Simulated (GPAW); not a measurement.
# Zr L₃ ELNES/XANES of Zr2Fe (I4/mcm) from DFT

What does one-electron theory with a core hole give for the Zr L₃ edge of Zr2Fe (I4/mcm)?

Calculated with GPAW 26.7.0; X-ray absorption from dipole matrix elements to empty bands, plane-wave PAW LDA.

### Step 1. Starting point

Symmetry: I4/mcm, No. 140, tetragonal system. The conventional cell has a = 6.385 Å, b = 6.385 Å, c = 5.596 Å, α = 90.00°, β = 90.00°, γ = 90.00°. Nearest to Zr lie 4 Fe at 2.75 Å. Fe has 8 Zr at 2.75 Å and 2 Fe at 2.80 Å nearest. Farther neighbours are not listed.

### Step 2. The field without a hole

The ground state comes first: it tells whether the system has a gap, which decides how the excited electron is treated.

scf.py reads:

```python
import numpy as np
from ase import Atoms
from ase.parallel import parprint, paropen
from gpaw import GPAW, PW, FermiDirac, Mixer, MixerDif, setup_paths
from gpaw.test import gen
setup_paths.insert(0, '.')
gen('Zr', name='nch2p', xcname='LDA', corehole=(2, 1, 0), write_xml=True)
from gpaw.mpi import world
world.barrier()

atoms = Atoms('Zr4Fe2',
    cell=[[-3.1925, 3.1925, 2.798],
     [3.1925, -3.1925, 2.798],
     [3.1925, 3.1925, -2.798]],
    scaled_positions=[[0.8272, 0.6728, 0.5],
     [0.3272, 0.8272, 0.1544],
     [0.1728, 0.3272, 0.5],
     [0.6728, 0.1728, 0.8456],
     [0.75, 0.75, 0],
     [0.25, 0.25, 0]],
    magmoms=[0.0, 0.0, 0.0, 0.0, 4.0, 4.0],
    pbc=True)
atoms.calc = calc = GPAW(legacy_gpaw=True, mode=PW(430, force_complex_dtype=True), xc='LDA', setups={0: 'nch2p'},
    kpts={'size': (4, 4, 4), 'gamma': True}, occupations=FermiDirac(0.05),
    charge=0, mixer=MixerDif(0.05, 8, 50), maxiter=150,
    convergence={'density': 0.0001, 'eigenstates': 1e-6}, txt='scf.txt')
energy = atoms.get_potential_energy() + calc.get_reference_energy()
ef = calc.get_fermi_level()
out = dict(energy=energy, fermi=ef, forces=atoms.get_forces().tolist(), magmoms=atoms.get_magnetic_moments().tolist())
parprint(f'all-electron energy {energy:.4f} eV, Fermi level {ef:.4f} eV')
ev = np.array([[calc.get_eigenvalues(k, s) for k in range(len(calc.get_ibz_k_points()))] for s in range(calc.get_number_of_spins())])
out['homo'], out['lumo'], out['counts'] = ev[ev < ef].max(), ev[ev > ef].min(), sorted(set((ev < ef).sum((0, 2)).tolist()))
out['filled'] = (ev[:, 0] < ef).sum(1).tolist()
import json
with paropen('out.json', 'w') as f:
    json.dump(out, f)
```

The run is started by

```sh
$ OMP_NUM_THREADS=1 mpirun -n 4 gpaw python scf.py
```

Numbers of over 12 decimals in the logs are rounded to 6 here.

The program printed:

```text
Input parameters:
  convergence: {density: 0.0001,
                eigenstates: 1e-06}
  kpts: {gamma: True,
         size: (4, 4, 4)}
  maxiter: 150
  mixer: {backend: pulay,
          beta: 0.05,
          method: difference,
          nmaxold: 8,
          weight: 50}
  mode: {ecut: 430.0,
         force_complex_dtype: True,
         name: pw}
  occupations: {fixmagmom: False,
                name: fermi-dirac,
                width: 0.05}
  setups: {0: nch2p}

Initialize ...

[... PAW data sets ...]

Reference energy: -460262.129523  # eV

Spin-polarized calculation.
Initial magnetic moment: 8.000000

[... convergence settings ...]
Symmetries present (total): 2
  [... symmetry matrices ...]

64 k-points: 4 x 4 x 4 Monkhorst-Pack grid + [1/8,1/8,1/8]
24 k-points in the irreducible part of the Brillouin zone
       k-points in crystal coordinates                weights
   0:     0.00000000    0.00000000    0.00000000          1/64
   1:     0.00000000    0.00000000    0.25000000          2/64
   2:     0.00000000    0.00000000    0.50000000          1/64
   3:     0.25000000   -0.25000000   -0.25000000          2/64
   4:     0.25000000   -0.25000000    0.00000000          2/64
   5:     0.25000000   -0.25000000    0.25000000          2/64
   6:     0.25000000   -0.25000000    0.50000000          2/64
   7:     0.25000000    0.00000000   -0.25000000          4/64
   8:     0.25000000    0.00000000    0.00000000          4/64
   9:     0.25000000    0.00000000    0.25000000          4/64
          ...
  23:     0.50000000    0.50000000    0.50000000          1/64

Wave functions: Plane wave expansion
  Cutoff energy: 430.000 eV
  Number of coefficients (min, max): 2273, 2334
  Pulay-stress correction: 0.000000 eV/Ang^3 (de/decut=0.000000)
  Using FFTW library
  Wavefunction extrapolation:
    Improved wavefunction reuse through dual PAW basis

Occupation numbers: Fermi-Dirac:
  width: 0.0500  # eV

Eigensolver
   Davidson(niter=2)

Densities:
  Coarse grid: 27*27*27 grid
  Fine grid: 54*54*54 grid
  Total Charge: 0.000000

Density mixing:
  Method: difference
  Backend: pulay
  Linear mixing parameter: 0.05
  old densities: 8
  Width of damping distribution: 1.1
  Damping of long wavelength oscillations: 50

[... Hamiltonian set-up ...]
Number of atoms: 6
Number of atomic orbitals: 70
Number of bands in calculation: 48
Number of valence electrons: 64
Bands to converge: occupied

... initialized

Initializing position-dependent things.

Density initialized from atomic densities
Creating initial wave functions:
  48 bands from LCAO basis set

        Fe
            Zr

            Zrr
        Fe
              Zr

Atomic positions and initial magnetic moments

Positions:
   0 Zr     1.103328    2.089172    2.798000    ( 0.0000,  0.0000,  0.0000)
   1 Zr     2.089172   -1.103328    2.798000    ( 0.0000,  0.0000,  0.0000)
   2 Zr     2.089172    1.103328    0.000000    ( 0.0000,  0.0000,  0.0000)
   3 Zr     1.103328    4.295828   -0.000000    ( 0.0000,  0.0000,  0.0000)
   4 Fe    -0.000000    0.000000    4.197000    ( 0.0000,  0.0000,  4.0000)
   5 Fe     0.000000    0.000000    1.399000    ( 0.0000,  0.0000,  4.0000)

Unit cell:
           periodic     x           y           z      points  spacing
  1. axis:    yes   -3.192500    3.192500    2.798000    27     0.1559
  2. axis:    yes    3.192500   -3.192500    2.798000    27     0.1559
  3. axis:    yes    3.192500    3.192500   -2.798000    27     0.1672

  Lengths:   5.311583   5.311583   5.311583
  Angles:  106.110461 106.110461 116.424610

Effective grid spacing dv^(1/3) = 0.1796

iter:   1   -53.896868                   +8.0230
iter:   2   -54.421509   -0.59  -1.20    +4.0065
iter:   3   -54.563142   -1.21  -1.30    +1.1279
iter:   4   -54.320224   -0.94  -1.36    +0.7157
iter:   5   -54.107586   -1.23  -1.52    +0.9228
iter:   6   -53.679207   -2.03  -1.56    +0.7683
iter:   7   -55.603470   -1.29  -1.81    +0.6706
iter:   8   -53.883804   -1.96  -1.26    +0.6828
iter:   9   -53.767745   -2.38  -1.79    +0.6830
iter:  10   -53.728800   -2.28  -2.00    +0.6937
iter:  11   -53.710982   -2.64  -2.19    +0.6446
iter:  12   -53.708360c  -3.61  -2.65    +0.6531
iter:  13   -53.709999c  -4.04  -2.75    +0.5820
iter:  14   -53.717767c  -3.71  -2.99    +0.4635
iter:  15   -53.730495c  -3.07  -2.78    +0.2066
iter:  16   -53.731809c  -3.57  -2.65    +0.1666
iter:  17   -53.736415c  -2.84  -2.71    +0.0084
iter:  18   -53.736050c  -4.06  -2.57    +0.0369
[...]
iter:  26   -53.733082c  -4.09  -3.29    +0.0041
iter:  27   -53.732510c  -4.15  -3.27    +0.0022
iter:  28   -53.732488c  -5.14  -3.41    +0.0004
iter:  29   -53.732503c  -5.79  -4.05c   -0.0002
iter:  30   -53.732478c  -6.20c -4.14c   +0.0000

Converged after 30 iterations.

Dipole moment: (-0.000000, 0.000000, 0.000000) |e|*Ang

Total magnetic moment: (0.000000, 0.000000, 0.000017)
Local magnetic moments:
   0 Zr ( 0.000000,  0.000000, -0.000022)
   1 Zr ( 0.000000,  0.000000, -0.000022)
   2 Zr ( 0.000000,  0.000000, -0.000022)
   3 Zr ( 0.000000,  0.000000, -0.000022)
   4 Fe ( 0.000000,  0.000000,  0.000142)
   5 Fe ( 0.000000,  0.000000,  0.000142)

Energy contributions relative to reference atoms: (reference = -460262.129523)

Kinetic:         +5.124058
Potential:       -9.038161
External:        +0.000000
XC:             -51.176740
Entropy (-ST):   -0.053555
Local:           +1.385142
SIC:             +0.000000
--------------------------
Free energy:    -53.759255
Extrapolated:   -53.732478

Spin contamination: 0.000221 electrons
Showing only first 2 kpts
                      Up                     Down
 Kpt  Band  Eigenvalues  Occupancy  Eigenvalues  Occupancy
  0    30      9.20365    0.32512      9.20373    0.32475
  0    31      9.84274    0.00000      9.84275    0.00000
  0    32      9.84277    0.00000      9.84278    0.00000
  0    33      9.88464    0.00000      9.88464    0.00000

  1    30      9.04818    0.91521      9.04818    0.91522
  1    31      9.35072    0.02480      9.35073    0.02479
  1    32      9.42058    0.00625      9.42063    0.00624
  1    33      9.53519    0.00064      9.53518    0.00064

Fermi level: 9.16713

No gap
No difference between direct/indirect transitions

Forces in eV/Ang:
  0 Zr    0.38394   -0.38469    0.00000
  1 Zr   -0.38488   -0.38383    0.00000
  2 Zr   -0.38394    0.38469    0.00000
  3 Zr    0.38488    0.38383    0.00000
  4 Fe    0.00000   -0.00000   -0.00049
  5 Fe    0.00000   -0.00000    0.00049
Scalar-relativistic atomic LDA calculation for Zr (Zirconium, Z=40)
Core hole in 2p state (2p occupation: 6.0)
750 radial gridpoints.
|------------------------------------------------|
|------------------------------------------------|
[... the atom generator's iteration count ...]

Energy contributions:
-------------------------
Kinetic:    +3692.184684
XC:          -109.895672
Potential:  -7175.878938
-------------------------
Total:      -3593.589926

state      eigenvalue         ekin         rmax
-----------------------------------------------
1s^2.0 :  -653.661707   829.420089        0.024
2s^2.0 :   -90.610504   166.395580        0.137
2p^6.0 :   -80.908895   160.899875        0.109
3s^2.0 :   -14.826304    42.796876        0.409
3p^6.0 :   -11.658983    39.519476        0.402
3d^10.0:    -6.429220    34.321747        0.347
4s^2.0 :    -2.002506     9.091316        1.075
4p^6.0 :    -1.194731     7.176022        1.177
4d^2.0 :    -0.137296     2.906499        1.609
5s^2.0 :    -0.168580     1.087128        3.117
5p^0.0 :    -0.056877     0.560356        4.132
-----------------------------------------------
(units: Bohr and Hartree)

Generating PAW setup
Kinetic energy of the core from tauc = 3686.888234
Cutoffs:
rc(s)=2.500
rc(p)=2.520
rc(d)=2.350
rc(vbar)=2.400
rc(comp)=2.370
rc(nct)=2.520

Kinetic energy of the core states: 3622.958664
Charge: 0.0
Core electrons: 28.0
Valence electrons: 12.0
Pseudo-core charge: 0.001348
Shape function alpha=1.780
Pseudo-electron charge 7.301481
state    eigenvalue         norm
--------------------------------
4s(2) :    -2.002506     0.557300
5s(2) :    -0.168580     0.971584
4p(6) :    -1.194731     0.435762
5p(0) :    -0.056877     0.975807
4d(2) :    -0.137296     0.813898
*d    :     0.862704
--------------------------------

Diagonalizing with gridspacing h=0.050

state   all-electron     PAW
-------------------------------
4s:      -2.002506    -2.003001
4p:      -1.194731    -1.195441
4d:      -0.137296    -0.137746
*f:                    0.063130
-------------------------------
all-electron energy -460315.8620 eV, Fermi level 9.1671 eV
```

Wall time 47 s (4 MPI ranks of Intel Xeon 6975P-C (Granite Rapids), shared host); peak memory 0.38 GiB.

The mesh shows no gap, so the system is treated as a metal and the core electron is put at the Fermi level (neutral cell).

### Step 3. Reference energy of the supercell

The photon energy needs a difference of total energies, so the cell and mesh of the coming hole run are first run without a hole.

Edit scf.py of step 2 so:

```diff
@@ -10,16 +10,22 @@
 
-atoms = Atoms('Zr4Fe2',
-    cell=[[-3.1925, 3.1925, 2.798],
-     [3.1925, -3.1925, 2.798],
-     [3.1925, 3.1925, -2.798]],
-    scaled_positions=[[0.8272, 0.6728, 0.5],
-     [0.3272, 0.8272, 0.1544],
-     [0.1728, 0.3272, 0.5],
-     [0.6728, 0.1728, 0.8456],
-     [0.75, 0.75, 0],
-     [0.25, 0.25, 0]],
-    magmoms=[0.0, 0.0, 0.0, 0.0, 4.0, 4.0],
+atoms = Atoms('Zr8Fe4',
+    cell=[[0, 0, -5.596],
+     [0, 6.385, 0],
+     [6.385, 0, 0]],
+    scaled_positions=[[0.5, 0.3272, 0.1728],
+     [0, 0.8272, 0.6728],
+     [0.5, 0.8272, 0.3272],
+     [0, 0.3272, 0.8272],
+     [0, 0.1728, 0.3272],
+     [0.5, 0.6728, 0.8272],
+     [0, 0.6728, 0.1728],
+     [0.5, 0.1728, 0.6728],
+     [0.25, 0, 0],
+     [0.75, 0.5, 0.5],
+     [0.75, 0, 0],
+     [0.25, 0.5, 0.5]],
+    magmoms=[0.0, 0.0, 0.0, 0.0, 0.0, 0.0, 0.0, 0.0, 4.0, 4.0, 4.0, 4.0],
     pbc=True)
 atoms.calc = calc = GPAW(legacy_gpaw=True, mode=PW(430, force_complex_dtype=True), xc='LDA', setups={0: 'nch2p'},
-    kpts={'size': (4, 4, 4), 'gamma': True}, occupations=FermiDirac(0.05),
+    kpts={'size': (3, 3, 3), 'gamma': True}, occupations=FermiDirac(0.1),
     charge=0, mixer=MixerDif(0.05, 8, 50), maxiter=150,
```

The program printed:

```text
Input parameters:
  convergence: {density: 0.0001,
                eigenstates: 1e-06}
  kpts: {gamma: True,
         size: (3, 3, 3)}
  maxiter: 150
  mixer: {backend: pulay,
          beta: 0.05,
          method: difference,
          nmaxold: 8,
          weight: 50}
  mode: {ecut: 430.0,
         force_complex_dtype: True,
         name: pw}
  occupations: {fixmagmom: False,
                name: fermi-dirac,
[...]
5s(2) :    -0.168580     0.971584
4p(6) :    -1.194731     0.435762
5p(0) :    -0.056877     0.975807
4d(2) :    -0.137296     0.813898
*d    :     0.862704
--------------------------------

Diagonalizing with gridspacing h=0.050

state   all-electron     PAW
-------------------------------
4s:      -2.002506    -2.003001
4p:      -1.194731    -1.195441
4d:      -0.137296    -0.137746
*f:                    0.063130
-------------------------------
all-electron energy -920631.6582 eV, Fermi level 9.1441 eV
[key lines of the parts left out:]
Converged after 34 iterations.
Dipole moment: (-0.000000, 0.000000, 0.000000) |e|*Ang
Free energy:   -107.681821
Fermi level: 9.14412
```

It took 78 s on 4 MPI ranks; peak memory 0.37 GiB.

Reference energy: -920631.658 eV with the cores included.

[end of part 1 of 3]

[Banner, clock and machine lines of the logs are left out without a mark of their own.]

[Logs are printed without paths, hosts, clocks, repeated set-up lines and the standing remarks that a program may print on its own settings, such as how far it seeks lower states.]

[Hosts, paths, dates, database ids (printed as entryN), source tags and the programs' standing remarks are cut or masked in the printed files.]

[Lists of maxima count a maximum above −3 eV only where it reaches 4 % of the highest in the window and stands out from its surroundings by 2 % of it (1.5 % where it reaches 55 %); shoulders and weaker maxima are passed over, and of the rest the first, up to two pre-edge ones and the few strongest are named.]
